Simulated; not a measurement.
# Gaps and forces of Ge(100) slab, H on both faces (90 atoms) up the ladder of functionals, part 2 of 2

What does exact exchange change in Ge(100) slab, H on both faces (90 atoms)?

Kohn-Sham DFT, PBE, PAW (set soft_2), plane waves.

The cell: 54 Ge and 36 H. Only the Γ point is sampled, in a cell whose shortest periodic width is 12 Å.

So far. Step 3 (Functional HSE06): Forces differ from the reference by 96 meV/Å r.m.s., 24 % of their size; the gap by +0.82 eV. It took 19 min and 21 cycles; the reference's time can't be set against it, since the two runs asked for unlike analyses.

### 4. Functional r2SCAN (500 eV)

The meta-GGA r2SCAN uses the kinetic energy density as well as the density and its gradient. Besides, the cutoff goes from 420 to 500 eV.

This step: Kohn-Sham DFT, r2SCAN, PAW (set soft_2), plane waves.

File input.yaml:

```yaml
crystal:
  lattice:
    - [12.00243, 0.0, 0.0]
    - [0.0, 12.00243, 0.0]
    - [0.0, 0.0, 20.83919]
  atoms:
    [... the 90 atom lines of step 2 ...]
kpoints:
  mp_grid: { grid: [1, 1, 1] }
hamiltonian:
  xc: r2scan
scf:
  occupations: { method: fixed }
output:
  forces: true
  populations: true
  dos:
    method: { smearing: { sigma: 0.08 } }
    de: 0.1
    projected:
      site_lists:
        Ge: [Ge]
        H: [H]
        slab: [0, 1, 2, 3, 4, 5, 6, 7, 8, 9, 10, 11, 12, 13, 14, 15, 16, 17, 18, 19, 20, 21, 22, 23, 24, 25, 26, 27, 28, 29, 30, 31, 32, 33, 34, 35, 36, 37, 38, 39, 40, 41, 42, 43, 44, 45, 46, 47, 48, 49, 50, 51, 52, 53]
        hydrogen: [54, 55, 56, 57, 58, 59, 60, 61, 62, 63, 64, 65, 66, 67, 68, 69, 70, 71, 72, 73, 74, 75, 76, 77, 78, 79, 80, 81, 82, 83, 84, 85, 86, 87, 88, 89]
  eigenvalues: true
```

The run is started by

```console
$ dft run input.yaml --threads 4 --pin off --max-ram 15872MiB --backend cpu --events-out ev --progress --plain --runs-dir out
```

Numbers of over 12 decimals in the logs are rounded to 6 here.

The program printed:

```text
[...]
Crystal: 90 atoms, lattice volume = 3002.059 Å³
Basis set: ecut = 500 eV, 75995 PW (Γ), exchange–correlation on 360×360×640 points (64 copies of the dense FFT grid, shifted against one another)
Bands: 486, of which v1, the nominal top of the filled ones, is band 396 counted from 1 (395 counted from 0)
Symmetry: 1 space group operations
[...]
k-points: 1
[...]
SCF iter   1: F=—  HF=-232912.351743 eV  |F-HF|=—  |Δ(HF+E_count)|=         —  Δρ=5.26e-3  dr2=4.61e-1  dr2_τ=2.77e-1  ethr=1.77e-3  ⟨swp⟩=5.0  Hψ=1500  notcnv=0  defer=81
[...]
SCF iter   9: F=—  HF=-232912.129160 eV  |F-HF|=—  |Δ(HF+E_count)|=   6.32e-7  Δρ=3.55e-6  dr2=3.68e-7  dr2_τ=7.29e-9  ethr=7.47e-10  ⟨swp⟩=2.0  Hψ=509  notcnv=0  defer=86
SCF iter  10: F=-232912.129161 eV  HF=-232912.129161 eV  |F-HF|=1.95e-8  |Δ(HF+E_count)|=   3.73e-7  Δρ=1.11e-6  dr2=4.57e-8  dr2_τ=7.34e-10  ethr=1.26e-11  ⟨swp⟩=14.0  Hψ=2984  notcnv=0
SCF 1 converged in 10 iterations: F = -232912.129161 eV  dr2 = 4.57e-8
[...]
SCF converged after 10 iterations
Free energy (F): -232912.129161 eV
[...]
Internal energy: -232912.129161 eV  (E = F + TS)
E sigma→0 (E₀):  -232912.129161 eV
Fermi energy:    0.637824 eV
[...]
Σ components = -232912.129161   (vs F -232912.129161, Δ=0.00e0)
--- Forces (eV/Å), atoms counted from 1 ---
  atom   1  Ge     0.05569260    -0.44415827     1.31408255
  atom   2  Ge    -0.10342272    -0.54566994    -0.19284343
  atom   3  Ge    -0.00889462     0.14843896     0.33053665
  atom   4  Ge    -0.52910123     0.00419302     0.08755960
[...]
atom  90  H      0.03054808    -0.10795082     0.33111187
  max |Σ_I F_I| component: 3.31e-5 eV/Å
--- Band table (eV) ---
[...]
--- Löwdin populations: 90 sites ---
  site symbol       q [e]
     0     Ge     13.7991
     1     Ge     14.0056
     2     Ge     13.9729
[...]
89      H      1.0398
  spilling = 0.002779 (of n_electrons = 792.000000)
```

The job ended after 2.3 min (4 threads of Arm Neoverse V1, shared host; peak memory 8.1 GiB).

Forces differ from the reference by 103 meV/Å r.m.s., 26 % of their size; the gap by +0.37 eV. It took 2.3 min and 10 cycles; the reference's time can't be set against it, since the two runs asked for unlike analyses.

### 5. Functional LDA

LDA has no gradient correction and tends to overbind.

This step: Kohn-Sham DFT, LDA, PAW (set soft_2), plane waves.

Changes to input.yaml since step 4:

```diff
@@ -10,3 +10,3 @@
 hamiltonian:
-  xc: r2scan
+  xc: lda
 scf:
```

The program printed:

```text
[...]
Crystal: 90 atoms, lattice volume = 3002.059 Å³
Basis set: ecut = 420 eV, 58645 PW (Γ)
Bands: 486, of which v1, the nominal top of the filled ones, is band 396 counted from 1 (395 counted from 0)
Symmetry: 1 space group operations
[...]
k-points: 1
[...]
SCF iter   1: F=—  HF=-228190.924304 eV  |F-HF|=—  |Δ(HF+E_count)|=         —  Δρ=5.63e-3  dr2=1.44e0  ethr=1.77e-3  ⟨swp⟩=5.0  Hψ=1499  notcnv=0  defer=82
[...]
SCF iter  10: F=—  HF=-228190.503768 eV  |F-HF|=—  |Δ(HF+E_count)|=   1.24e-7  Δρ=1.42e-6  dr2=1.21e-7  ethr=1.26e-11  ⟨swp⟩=14.0  Hψ=2390  notcnv=0
SCF iter  11: F=-228190.503768 eV  HF=-228190.503768 eV  |F-HF|=1.37e-9  |Δ(HF+E_count)|=   7.51e-9  Δρ=4.29e-7  dr2=7.60e-9  ethr=1.26e-11  ⟨swp⟩=5.0  Hψ=1195  notcnv=0
SCF 1 converged in 11 iterations: F = -228190.503768 eV  dr2 = 7.60e-9
[...]
SCF converged after 11 iterations
Free energy (F): -228190.503768 eV
[...]
Internal energy: -228190.503768 eV  (E = F + TS)
E sigma→0 (E₀):  -228190.503768 eV
Fermi energy:    0.614555 eV
[...]
Σ components = -228190.503768   (vs F -228190.503768, Δ=0.00e0)
--- Forces (eV/Å), atoms counted from 1 ---
  atom   1  Ge     0.04945870    -0.42929099     1.60096775
  atom   2  Ge    -0.09931820    -0.50585515    -0.16734563
  atom   3  Ge    -0.00655831     0.13654043     0.30926019
  atom   4  Ge    -0.48984686     0.00088311     0.07610551
[...]
atom  90  H      0.02202558    -0.36423916     0.38407876
  max |Σ_I F_I| component: 2.30e-4 eV/Å
--- Band table (eV) ---
[...]
--- Löwdin populations: 90 sites ---
  site symbol       q [e]
     0     Ge     13.8685
     1     Ge     14.0012
     2     Ge     13.9767
[...]
89      H      1.0156
  spilling = 0.002362 (of n_electrons = 792.000000)
```

Wall time 66 s (4 threads); peak memory 3.5 GiB; 4.3 min of CPU time.

Forces differ from the reference by 86 meV/Å r.m.s., 22 % of their size; the gap by -0.16 eV.

### 6. Functional PBEsol

PBEsol restores the gradient expansion of exchange for slowly varying densities and usually gives shorter bonds in solids than PBE.

This step: Kohn-Sham DFT, PBEsol, PAW (set soft_2), plane waves.

Changes to input.yaml since step 5:

```diff
@@ -10,3 +10,3 @@
 hamiltonian:
-  xc: lda
+  xc: pbesol
 scf:
```

The program printed:

```text
[...]
Crystal: 90 atoms, lattice volume = 3002.059 Å³
Basis set: ecut = 420 eV, 58645 PW (Γ), exchange–correlation on 162×162×288 points (8 copies of the dense FFT grid, shifted against one another)
Bands: 486, of which v1, the nominal top of the filled ones, is band 396 counted from 1 (395 counted from 0)
Symmetry: 1 space group operations
[...]
k-points: 1
[...]
SCF iter   1: F=—  HF=-230232.971636 eV  |F-HF|=—  |Δ(HF+E_count)|=         —  Δρ=3.31e-3  dr2=6.20e-1  ethr=1.77e-3  ⟨swp⟩=5.0  Hψ=1500  notcnv=0  defer=81
[...]
SCF iter   9: F=—  HF=-230232.825775 eV  |F-HF|=—  |Δ(HF+E_count)|=   1.08e-6  Δρ=3.51e-6  dr2=3.81e-7  ethr=4.46e-10  ⟨swp⟩=2.0  Hψ=499  notcnv=0  defer=81
SCF iter  10: F=-230232.825775 eV  HF=-230232.825775 eV  |F-HF|=1.62e-8  |Δ(HF+E_count)|=   5.99e-7  Δρ=1.16e-6  dr2=8.60e-8  ethr=1.26e-11  ⟨swp⟩=15.0  Hψ=2830  notcnv=0
SCF 1 converged in 10 iterations: F = -230232.825775 eV  dr2 = 8.60e-8
[...]
SCF converged after 10 iterations
Free energy (F): -230232.825775 eV
[...]
Internal energy: -230232.825775 eV  (E = F + TS)
E sigma→0 (E₀):  -230232.825775 eV
Fermi energy:    0.782767 eV
[...]
Σ components = -230232.825775   (vs F -230232.825775, Δ=0.00e0)
--- Forces (eV/Å), atoms counted from 1 ---
  atom   1  Ge     0.05586426    -0.43495449     1.51380685
  atom   2  Ge    -0.09897133    -0.52200269    -0.16829819
  atom   3  Ge    -0.00443054     0.13971987     0.32346426
  atom   4  Ge    -0.50302943     0.00307609     0.07836896
[...]
atom  90  H      0.02100167    -0.38345980     0.44696986
  max |Σ_I F_I| component: 2.70e-5 eV/Å
--- Band table (eV) ---
[...]
--- Löwdin populations: 90 sites ---
  site symbol       q [e]
     0     Ge     13.8423
     1     Ge     14.0052
     2     Ge     13.9769
[...]
89      H      1.0244
  spilling = 0.002452 (of n_electrons = 792.000000)
```

Elapsed: 64 s, on 4 threads; peak memory 3.8 GiB; 4.1 min of CPU time.

Forces differ from the reference by 58 meV/Å r.m.s., 14 % of their size; the gap by -0.043 eV.

### 7. What each setting buys

Differences are against the plane-wave reference (Kohn-Sham DFT, PBE, PAW (set soft_2), plane waves), whose r.m.s. force component is 0.401 eV/Å. Times are for 4 threads of Arm Neoverse V1, shared host. The reference's time includes grids, which some other runs skip.

```tsv
run	Δ force, r.m.s. (meV/Å)	share of r.m.s. force (%)	Δ gap (eV)	cycles	time	host memory (GiB)
reference	-	-	-	10	81 s	3.8
functional HSE06	96.2	24.0	0.818	21	19 min	9.7
functional r2SCAN (500 eV)	103	25.7	0.372	10	2.3 min	8.1
functional LDA	86.4	21.6	-0.163	11	66 s	3.5
functional PBEsol	57.5	14.4	-0.0431	10	64 s	3.8
```

### 8. The reference in detail

With the settings judged, the reference run is read for its physics.

Length of the force by element:

```tsv
element	coordination	atoms	mean length of the force (eV/Å)	spread	least	most
Ge	all	54	0.635	0.400	0.170	2.26
H	all	36	0.507	0.318	0.153	1.60
```

Löwdin charges by element (they lack the spilled electrons, 0.023 e an atom on average):

```tsv
element	coordination	atoms	mean charge (e)	spread	least	most
Ge	all	54	0.0639	0.0793	-0.0101	0.186
H	all	36	-0.0391	0.0026	-0.0448	-0.0325
```

By region:

```tsv
region	atoms	mean length of the force (eV/Å)
slab	54	0.635
hydrogen	36	0.507
```

Density of states as counts of states in windows of 1 eV (from the Fermi level), total and the larger projections:

```tsv
from (eV)	to (eV)	total	slab	Ge p	Ge s	H s	hydrogen
-10	-9	25.3	20.9	4.8	16.0	4.3	4.3
-9	-8	13.8	11.6	3.4	8.1	2.1	2.1
-8	-7	12.6	10.8	4.3	6.5	1.6	1.6
-7	-6	18.3	15.8	7.5	8.3	2.2	2.2
-6	-5	14.6	9.8	6.9	2.9	4.6	4.6
-5	-4	16.6	9.1	6.6	2.6	7.3	7.3
-4	-3	30.0	27.2	25.3	1.8	2.4	2.4
-3	-2	31.2	25.2	24.8	0.3	5.9	5.9
-2	-1	44.7	40.5	39.5	1.0	3.9	3.9
-1	0	14.7	14.2	14.2	0.0	0.5	0.5
0	1	1.4	1.4	1.4	0.0	0.0	0.0
1	2	22.0	20.0	10.3	9.7	1.1	1.1
2	3	36.0	30.1	22.5	7.5	2.5	2.5
3	4	27.0	18.4	15.2	3.2	2.5	2.5
4	5	48.9	30.9	26.3	4.6	4.8	4.8
```

The curve was stored every 0.10 eV, coarse against its broadening of 0.08 eV, so these counts are rough.

With fixed occupations the program's Fermi level is the highest filled level; weight inside the gap is the broadening of levels at its edges.

Between -25 and -10 eV lie 569 more states.

The levels nearest the highest filled one (over half full), pooled over k-points and spins:

```tsv
level less the highest filled one (eV)	occupation
-0.445	2
-0.386	2
-0.286	2
-0.228	2
-0.0856	2
0	2
1.22	0
1.53	0
1.54	0
1.56	0
1.65	0
1.66	0
```

Planar average of the electrostatic potential energy along the normal, with the Fermi level as zero, after a running mean with a triangular window 4 Å wide at its base:

```tsv
height (Å)	potential energy (eV)
0.0	4.45
0.6	4.45
1.2	4.45
1.7	4.45
2.3	4.44
2.9	4.43
3.6	4.37
4.2	4.05
4.8	3.26
5.4	1.93
5.9	0.22
6.5	-1.41
7.1	-2.58
7.7	-3.20
8.2	-3.45
8.8	-3.46
9.4	-3.50
10.0	-3.52
10.7	-3.51
11.3	-3.53
11.9	-3.48
12.4	-3.48
13.0	-3.28
13.6	-2.76
14.2	-1.73
14.8	-0.18
15.3	1.55
15.9	3.00
16.5	3.93
17.1	4.36
17.8	4.46
18.4	4.46
19.0	4.46
19.5	4.46
20.1	4.46
20.7	4.46
```

Valence density in the cb plane at fractional x = 0.000, with atoms of Ge and H within 0.2 Å of it. It is the smooth field of the valence electrons, not physical close to the nuclei.

Ten steps, logarithmic in the rise over the least value, from '0' (0 e/Å³) to '9' (36 e/Å³), each cell a mean:
```
00000000001248731000000000121000000000000000
00000000011122210000000011232100000000000000
00000001244211000000000135421000000000000000
00000001599510000000001279731000000000000000
00000001477410000000001258621000000000000000
00000000122211100000000112222100000000000000
00000000001124311000000001232100000000000000
00000000001259841000000000011000000000000000
00000000001258731000000000111000000000000000
00000000011122210000000011232100000000000000
00000001233211000000000134321000000000000000
00000001599410000000001379721000000000000000
00000001488410000000001268521000000000000000
00000000122211100000000112222000000000000000
00000000001124321000000001232100000000000000
00000000001269841000000000111000000000000000
00000000001258731000000000121000000000000000
00000000011122210000000011232100000000000000
00000001244211000000000135321000000000000000
00000012599410000000001379731000000000000000
00000001477310000000001258521000000000000000
00000000122211100000000112222100000000000000
00000000001124321000000001232100000000000000
00000000001259841000000000111000000000000000
```
Columns run along c (16.0 Å, from fractional 0.23 to 1.00 of the cell), rows up along b (12.0 Å). Atoms in or near the plane, at fractional coordinates: Ge at (0.40, 0.17), Ge at (0.47, 0.33), Ge at (0.67, 0.17), Ge at (0.40, 0.50), Ge at (0.47, 0.66), Ge at (0.67, 0.50), Ge at (0.40, 0.83), Ge at (0.47, 0.00), Ge at (0.67, 0.84), H at (0.71, 0.06), H at (0.71, 0.27), H at (0.71, 0.40), H at (0.71, 0.60), H at (0.71, 0.73) and more.

Electrostatic potential energy in the cb plane at fractional x = 0.000, with atoms of Ge and H within 0.2 Å of it. With pseudopotentials it is smooth inside the atoms' cores, unlike the true potential.

Ten even steps from '0' (-37 eV) to '9' (5 eV), each cell a mean:
```
99999999998510037999999999867999999999999999
99999999887764578999999887603899999999999999
99999997422478899999998631257999999999999999
99999985100158999999997300037999999999999999
99999986200268999999998410148999999999999999
99999998655678889999999865546999999999999999
99999999988742358999999998713899999999999999
99999999998500026999999999988999999999999999
99999999998510027999999999866999999999999999
99999999887764578999999887612899999999999999
99999997423578899999998632357999999999999999
99999985100168999999997300038999999999999999
99999986100268999999997400148999999999999999
99999998644677889999999755546999999999999999
99999999988742358999999998713899999999999999
99999999998400026999999999988999999999999999
99999999998510037999999999856999999999999999
99999999877764578999999887613899999999999999
99999997422478899999998632358999999999999999
99999985100168999999997300037999999999999999
99999986200278999999998410148999999999999999
99999998655788889999999765556999999999999999
99999999998742258999999998712899999999999999
99999999998500026999999999978999999999999999
```
Columns run along c (16.0 Å, from fractional 0.23 to 1.00 of the cell; values clipped at the 3rd and 97th percentile), rows up along b (12.0 Å). Atoms in or near the plane, at fractional coordinates: Ge at (0.40, 0.17), Ge at (0.47, 0.33), Ge at (0.67, 0.17), Ge at (0.40, 0.50), Ge at (0.47, 0.66), Ge at (0.67, 0.50), Ge at (0.40, 0.83), Ge at (0.47, 0.00), Ge at (0.67, 0.84), H at (0.71, 0.06), H at (0.71, 0.27), H at (0.71, 0.40), H at (0.71, 0.60), H at (0.71, 0.73) and more.

Mean Löwdin charges: Ge +0.06, H -0.04 e. Charges this small depend on the projection, at times even in sign. The largest share in the top eV of filled states is Ge p (97 % of the projected weight), and in the lowest eV of empty states Ge p (53 % of the projected weight). The potential stands 4.46 eV above the highest filled level over the upper face and 4.45 eV under the lower one, a reading of the ionisation potential at this level on the run's k-points.

### 9. Structure statistics

These statistics describe the geometry on which the runs were made.

Normalised to the volume that the atoms fill. Pair distribution functions g(r), in bins of 0.2 Å:

```tsv
r (Å)	total	Ge-Ge	Ge-H	H-H
1.40	1.01	0.00	1.06	3.15
1.60	2.63	0.00	3.96	4.55
1.80	0.00	0.00	0.00	0.00
2.00	0.00	0.00	0.00	0.00
2.20	0.00	0.00	0.00	0.00
2.40	2.55	6.23	0.00	1.91
2.60	0.22	0.20	0.00	0.91
2.80	0.40	0.00	0.82	0.00
3.00	0.27	0.00	0.56	0.00
3.20	0.68	0.00	1.42	0.00
3.40	0.35	0.00	0.72	0.00
3.60	0.00	0.00	0.00	0.00
3.80	0.00	0.00	0.00	0.00
4.00	3.40	6.78	0.55	4.37
4.20	1.61	0.00	2.85	1.49
4.40	0.31	0.00	0.52	0.41
4.60	1.09	2.78	0.00	0.57
4.80	0.86	1.79	0.11	0.99
5.00	0.41	0.00	0.84	0.00
5.20	0.38	0.00	0.79	0.00
5.40	0.44	0.00	0.87	0.16
5.60	0.95	1.56	0.00	2.44
5.80	0.07	0.13	0.00	0.15
6.00	0.39	0.01	0.81	0.00
6.20	0.87	2.23	0.14	0.00
6.40	0.36	0.00	0.65	0.30
6.60	0.85	0.00	1.73	0.11
6.80	0.41	0.38	0.31	0.75
```

Bonds by pair of elements; cutoffs follow the first minimum of g(r), held within bounds set by covalent radii, and pairs that aren't listed don't count as bonded:

```tsv
pair A-B	cutoff (Å)	bonds	mean length (Å)	spread (Å)	shortest (Å)	B about A	A about B
Ge-Ge	2.88	90	2.45	0.026	2.39	3.33	3.33
Ge-H	1.89	36	1.52	0.033	1.44	0.667	1
```

How many atoms have how many bonded neighbours:

```tsv
element	mean	1	4
Ge	4	0	54
H	1	36	0
```

For some of the pairs, g(r) has its first main peak near 2.45 Å (Ge-Ge), 1.52 Å (Ge-H) and 1.50 Å (H-H). Counting bonds as in the table, all Ge atoms have 4 and all H atoms have 1 bonded neighbour.

The surroundings of Ge19, which bears the longest force, nearest first, numbered as they follow in the input and with coordinates relative to it.

```tsv
atom	x	y	z	distance (Å)	bonds	Löwdin charge (e)	Fx	Fy	Fz (eV/Å)
Ge19	0.00	0.00	0.00	0.00	4	0.19	-0.01	-0.95	2.05
H68	0.03	1.19	-0.81	1.44	1	-0.04	0.01	1.19	-1.08
H67	0.01	-1.24	-0.83	1.49	1	-0.04	-0.01	-0.32	-0.51
Ge38	2.02	-0.02	1.46	2.49	4	-0.01	-0.44	0.04	-0.15
Ge20	-2.03	-0.03	1.46	2.50	4	-0.01	0.22	0.12	-0.41
H71	-0.01	2.73	-0.81	2.85	1	-0.04	0.04	0.31	-0.08
H76	0.01	-2.79	-0.83	2.91	1	-0.04	-0.01	0.25	-0.46
Ge37	3.98	-0.04	0.04	3.98	4	0.17	0.26	0.68	-0.06
Ge25	0.00	4.01	0.05	4.01	4	0.18	-0.05	-0.47	0.19
Ge1	-4.02	0.00	0.00	4.02	4	0.19	0.06	-0.44	1.31
Ge21	-2.01	1.99	2.86	4.02	4	0.02	-0.21	-0.14	0.07
Ge31	0.00	-4.02	0.02	4.02	4	0.18	0.20	-0.27	0.80
Ge39	1.98	1.98	2.89	4.02	4	0.02	0.13	0.25	-0.22
Ge33	-2.00	-2.02	2.88	4.05	4	0.03	0.18	-0.08	-0.35
Ge51	2.03	-2.02	2.87	4.05	4	0.02	-0.40	-0.25	-0.24
```

The column of bonds counts only the pairs Ge-Ge within 2.88 Å, Ge-H within 1.89 Å; other neighbours, such as metal atoms beside each other in a compound, aren't counted, and periodic images can show an atom twice.

### 10. Outcome

| Item | Value |
| --- | --- |
| free energy per atom | -2583.1256 eV/atom |
| r.m.s. force component | 0.4008 eV/Å |
| gap (highest filled to lowest empty level) | 1.222 eV |
| potential in mid-vacuum, over the Fermi level | 4.455 eV |
| wall time of the 5 DFT runs | 25 min |

**Reading.** In order of size, the gap is 1.06 eV (LDA), 1.18 eV (PBEsol), 1.22 eV (PBE), 1.59 eV (r2SCAN) and 2.04 eV (HSE06). Among the changes of functional, dispersion, potentials or spin set against this reference, functional r2SCAN (500 eV) moves the forces most, by 103 meV/Å r.m.s. (26 %). The gap changes by +0.82 eV with HSE06.

The highest filled and lowest empty levels differ by 1.22 eV at Γ alone; the mesh holds the band edges only if they fold onto it, so the gap at this level can be narrower or closed, and states at the surface or the caps may set it. The potential stands 4.46 eV above the highest filled level over the upper face and 4.45 eV under the lower one, a reading of the ionisation potential at this level on the run's k-points. Counting bonds as in the table, all Ge atoms have 4 and all H atoms have 1 bonded neighbour.

**Limits.** The geometry was built by rule, was displaced at random and isn't relaxed at this level: its force components are 0.40 eV/Å r.m.s.

[Logs are printed without paths, hosts, clocks, repeated set-up lines and the standing remarks that a program may print on its own settings, such as how far it seeks lower states.]

[Hosts, paths, dates, database ids (printed as entryN), source tags and the programs' standing remarks are cut or masked in the printed files.]
